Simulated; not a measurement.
## Te2Pt (1T monolayer): band edges against the vacuum level

Aim: where the band edges of Te2Pt (1T monolayer) lie below the vacuum, level by level.

Method: density functionals and G0W0, plane waves, PAW, Coulomb interaction cut off across the vacuum.

Most raw output is cut from this account.

**1. Starting point**

The cell holds 3 atoms: 1 Pt and 2 Te. Its edges and angles: a = 4.027 Å, b = 4.027 Å, c = 28.700 Å, α = 90.0°, β = 90.0°, γ = 120.0°. Vacuum lies along c.

The structure was relaxed with PBE. The runs that relaxed it are not among those shown. Spin-orbit coupling is left out unless a step names it. The Coulomb interaction is cut off across the vacuum.

**2. PBE, 6×6×1 mesh**

Levels along a band path, at the cheap level, show where the edges lie and whether the meshes to come will hold them.

This step: DFT, PBE, plane waves, PAW; PAW set soft_1.

input.yaml reads:

```yaml
crystal:
  lattice:
    - [4.0267128038, 0.0, 0.0]
    - [-2.0133564019, 3.4872355818, 0.0]
    - [0.0, 0.0, 28.7]
  atoms:
    - { symbol: Pt, position: [0.0, 0.0, 0.5] }
    - { symbol: Te, position: [0.3333333333, 0.6666666667, 0.5483232634] }
    - { symbol: Te, position: [0.6666666667, 0.3333333333, 0.4516767366] }
  periodic: [true, true, false]
kpoints:
  mp_grid: { grid: [6, 6, 1] }
  band_path:
    path:
      - [0, 0, 0]
      - [0.5, 0, 0]
      - [0.3333333333333, 0.3333333333333, 0]
      - [0, 0, 0]
    npoints: 10
hamiltonian:
  xc: pbe
  pseudopotentials: { kind: paw, paw: { folder: soft_1 } }
scf:
  occupations: { method: fermi_dirac, width: 0.02 }
  n_extra_bands: 5
output:
  eigenvalues: true
  forces: true
  stress: true
  write_density: true
  write_potential: true
  elf: true
  volumetric_format: npy
```

Command:

```
$ dft run input.yaml --threads 4 --pin off --max-ram 17510MiB --backend cpu --events-out ev --progress --plain --runs-dir out
```

Run time: 4.2 s. Hardware: 4 threads of Arm Neoverse V1, shared host; peak memory 0.69 GiB.

This step gave:

```yaml
filled_bands: 25
gap: 0.7993 eV
valence_top_at: Γ
conduction_bottom_at: k = (0.200, 0.000, 0.000)
least_direct_gap: 1.021 eV
cell_height: 28.7 Å
thickness_between_outer_atoms: 2.774 Å
ionisation_potential_top_face: 4.795 eV
electron_affinity_top_face: 3.996 eV
```

The gap is indirect, with the least direct gap 0.22 eV higher.

Planar mean of the electrostatic potential energy against height above the sheet's middle:

```tsv
height above the sheet's middle (Å)	planar mean of the electrostatic potential energy (eV)
-8.37	0
-7.92	1.7e-5
-7.47	0
-7.03	0
-6.58	-6.7e-5
-6.13	-2.0e-4
-5.68	-6.9e-4
-5.23	-0.00209
-4.78	-0.00650
-4.33	-0.0201
-3.89	-0.0631
-3.44	-0.201
-2.99	-0.657
-2.54	-2.16
-2.09	-7.18
-1.64	-9.28
-1.20	-9.82
-0.75	-12.7
-0.30	-14.5
0.30	-14.5
0.75	-12.7
1.20	-9.82
1.64	-9.28
2.09	-7.18
2.54	-2.16
2.99	-0.657
3.44	-0.201
3.89	-0.0631
4.33	-0.0201
4.78	-0.00650
5.23	-0.00209
5.68	-6.9e-4
6.13	-2.0e-4
6.58	-6.7e-5
7.03	0
7.47	0
7.92	1.7e-5
8.37	0
```

**3. HSE06, 3×3×1 mesh**

HSE06 mixes in a quarter of exact exchange at short range. Exchange couples all pairs of k points, which makes a full band path dear, so levels are read on the mesh and at chosen points.

This step: DFT, HSE06, plane waves, PAW; PAW set soft_1.

input.yaml reads:

```yaml
crystal:
  lattice:
    - [4.0267128038, 0.0, 0.0]
    - [-2.0133564019, 3.4872355818, 0.0]
    - [0.0, 0.0, 28.7]
  atoms:
    - { symbol: Pt, position: [0.0, 0.0, 0.5] }
    - { symbol: Te, position: [0.3333333333, 0.6666666667, 0.5483232634] }
    - { symbol: Te, position: [0.6666666667, 0.3333333333, 0.4516767366] }
  periodic: [true, true, false]
kpoints:
  mp_grid: { grid: [3, 3, 1] }
  band_path:
    path:
      - [0.0, 0.0, 0.0]
      - [0.5, 0.0, 0.0]
      - [0.3333333333, 0.3333333333, 0.0]
      - [0.2, 0.0, 0.0]
    npoints: 1
hamiltonian:
  xc: hse06
  pseudopotentials: { kind: paw, paw: { folder: soft_1 } }
scf:
  occupations: { method: fixed }
  n_extra_bands: 5
  convergence: { dr2_threshold: 1.0e-10 }
output:
  eigenvalues: true
```

Elapsed: 56 s, on 4 threads; peak memory 2.6 GiB.

This step gave:

```
gap                             : 1.204 eV
valence top at                  : Γ
conduction bottom at            : k = (0.200, 0.000, 0.000)
least direct gap                : 1.416 eV
cell height                     : 28.7 Å
thickness between outer atoms   : 2.774 Å
ionisation potential (top face) : 4.993 eV
electron affinity (top face)    : 3.789 eV
exact-exchange fraction         : 0.25
```

The gap stands +0.40 eV against PBE.

**4. PBE0, 3×3×1 mesh**

PBE0 keeps its quarter of exact exchange at all distances, which suits crystals with ε∞ near 4 best.

This step: DFT, PBE0, plane waves, PAW; PAW set soft_1.

Changes to input.yaml since step 3:

```diff
@@ -20,3 +20,3 @@
 hamiltonian:
-  xc: hse06
+  xc: pbe0
   pseudopotentials: { kind: paw, paw: { folder: soft_1 } }
@@ -25,3 +25,2 @@
   n_extra_bands: 5
-  convergence: { dr2_threshold: 1.0e-10 }
 output:
```

It took 62 s on 4 threads; peak memory 2.5 GiB; 3.7 min of CPU time.

Numbers from this step:

```
gap                             : 1.710 eV
valence top at                  : Γ
conduction bottom at            : k = (0.200, 0.000, 0.000)
least direct gap                : 1.807 eV
ionisation potential (top face) : 5.327 eV
electron affinity (top face)    : 3.617 eV
```

The gap stands +0.91 eV against PBE.

**5. G0W0@PBE, 153 bands, 6×6×1 mesh**

Now the one-shot GW correction: screening in the RPA, then the self-energy of the levels asked for. This step takes PAW set soft_1 files.

This step: G0W0 on PBE, plane waves, PAW; PAW set soft_1.

input.yaml reads:

```yaml
crystal:
  lattice:
    - [4.0267128038, 0.0, 0.0]
    - [-2.0133564019, 3.4872355818, 0.0]
    - [0.0, 0.0, 28.7]
  atoms:
    - { symbol: Pt, position: [0.0, 0.0, 0.5] }
    - { symbol: Te, position: [0.3333333333, 0.6666666667, 0.5483232634] }
    - { symbol: Te, position: [0.6666666667, 0.3333333333, 0.4516767366] }
  periodic: [true, true, false]
kpoints:
  mp_grid: { grid: [6, 6, 1] }
hamiltonian:
  xc: pbe
  pseudopotentials: { kind: paw, paw: { folder: soft_1 } }
scf:
  occupations: { method: fixed }
gw:
  n_empty_bands: 128
  ecut_chi: 27.0
  qp_bands: [v2, c2]
  qp_kpoints: band_edges
  screening: { model: contour_deformation }
```

Elapsed: 37 s, on 4 threads; peak memory 1 GiB.

Numbers from this step:

| Quantity | Value |
| --- | --- |
| bands summed | 153 |
| plane waves in the screening matrix | 127 |
| G0W0 gap on the mesh | 1.420 eV |
| k of the valence top | 0, 0, 0 |
| k of the conduction bottom | 0, 0.1667, 0 |
| starting gap on the mesh | 0.9965 eV |
| least direct G0W0 gap on the computed points | 1.760 eV |

The gap on the mesh goes from 1.00 eV to 1.42 eV, a correction of +0.42 eV. Between the two edge states, bare exchange in place of the xc potential would open the gap by 3.71 eV, and correlation takes back 3.29 eV. The start differs from the 0.80 eV found before because this mesh misses an edge.

**6. G0W0@PBE, 388 bands, 6×6×1 mesh**

Bands and screening cutoff are moved together, since each hides the error of the other.

Changes to input.yaml since step 5:

```diff
@@ -18,4 +18,4 @@
 gw:
-  n_empty_bands: 128
-  ecut_chi: 27.0
+  n_empty_bands: 363
+  ecut_chi: 54.0
   qp_bands: [v2, c2]
```

The job ended after 2.5 min (4 threads; peak memory 2.4 GiB; 9.5 min of CPU time).

Numbers from this step:

| Item | Value |
| --- | --- |
| bands summed | 388 |
| plane waves in the screening matrix | 389 |
| G0W0 gap on the mesh | 1.549 eV |
| k of the valence top | 0, 0, 0 |
| k of the conduction bottom | 0, 0.1667, 0 |
| starting gap on the mesh | 0.9965 eV |
| least direct G0W0 gap on the computed points | 1.859 eV |

Against the run with 6×6×1 mesh, 128 empty bands, screening to 27 eV, PAW set soft_1 files, the gap moves by +0.13 eV.

**7. G0W0@PBE, 806 bands, 6×6×1 mesh**

Changes to input.yaml since step 6:

```diff
@@ -17,5 +17,6 @@
   occupations: { method: fixed }
+  convergence: { dr2_threshold: 1.0e-10 }
 gw:
-  n_empty_bands: 363
-  ecut_chi: 54.0
+  n_empty_bands: 781
+  ecut_chi: 90.0
   qp_bands: [v2, c2]
```

It took 11 min on 4 threads; peak memory 5.9 GiB.

This step gave:

```
bands summed                                 : 806
plane waves in the screening matrix          : 783
G0W0 gap on the mesh                         : 1.617 eV
k of the valence top                         : 0, 0, 0
k of the conduction bottom                   : 0, 0.1667, 0
starting gap on the mesh                     : 0.9965 eV
least direct G0W0 gap on the computed points : 1.911 eV
```

Against the run with 6×6×1 mesh, 363 empty bands, screening to 54 eV, PAW set soft_1 files, the gap moves by +0.07 eV.

**8. Edges on one scale**

Energies in eV below the vacuum level of the top face. Times are wall times on 4 threads of Arm Neoverse V1, shared host, good to a factor of about two.

```tsv
level	mesh	ionisation potential	electron affinity	difference	time
PBE	6×6×1	4.80	4.00	0.80	4.2 s
HSE06	3×3×1	4.99	3.79	1.20	56 s
PBE0	3×3×1	5.33	3.62	1.71	62 s
G0W0@PBE, 153 bands	6×6×1	4.53	3.11	1.42	37 s
G0W0@PBE, 388 bands	6×6×1	4.89	3.34	1.55	2.5 min
G0W0@PBE, 806 bands	6×6×1	5.16	3.54	1.62	11 min
```

**9. Summary of results**

```
PBE                                           : IP 4.80 eV, EA 4.00 eV
HSE06                                         : IP 4.99 eV, EA 3.79 eV
PBE0                                          : IP 5.33 eV, EA 3.62 eV
G0W0@PBE, 806 bands (short of the band limit) : IP 5.16 eV, EA 3.54 eV
estimated G0W0 limit                          : IP 5.41 eV, EA 3.73 eV
known limits                                  : not at the basis limit; coarse mesh for a sheet; no spin polarisation; d states lean on the start; no spin-orbit coupling
```

**Reading.** From 153 to 806 bands the ionisation potential grows by +0.63 eV while the gap changes by +0.20 eV. A line in one over the bands estimates limits of 5.41 eV and 3.73 eV; the pair below gives 5.13 eV for the first, so the estimate is still climbing and is likely low. The 6×6×1 mesh misses a band edge: over a band path and the mesh of a run apart the PBE gap is 0.80 eV, so the G0W0 gap over the zone may lie about 0.20 eV below its value on the mesh. Absolute G0W0 levels, the valence edge above all, usually converge more slowly with bands than the gap, and all values hold for this one mesh. The mesh in the plane is coarse for a sheet; gap and any exciton binding can still move on denser ones. The runs have no spin polarisation. For a closed low-spin shell that is the natural state; where a d or f shell is open it is a constraint, and the gap is then not the crystal's own. With d states at the gap, one-shot GW leans hard on its start. The many-body steps are scalar-relativistic: spin-orbit coupling is not in them.

[Paths, hosts, dates, memory and timing lines, banners, echoed tables and standing remarks are left out of the program output.]

[Logs are printed without paths, hosts, clocks, repeated set-up lines and the standing remarks that a program may print on its own settings, such as how far it seeks lower states.]

[Runs of the session that timed out or met a known fault of the program may be left out.]

[Cells called generated may have been cut or substituted from an entry of the Crystallography Open Database or the Materials Project.]

[Hosts, paths, dates, database ids (printed as entryN), source tags and the programs' standing remarks are cut or masked in the printed files.]
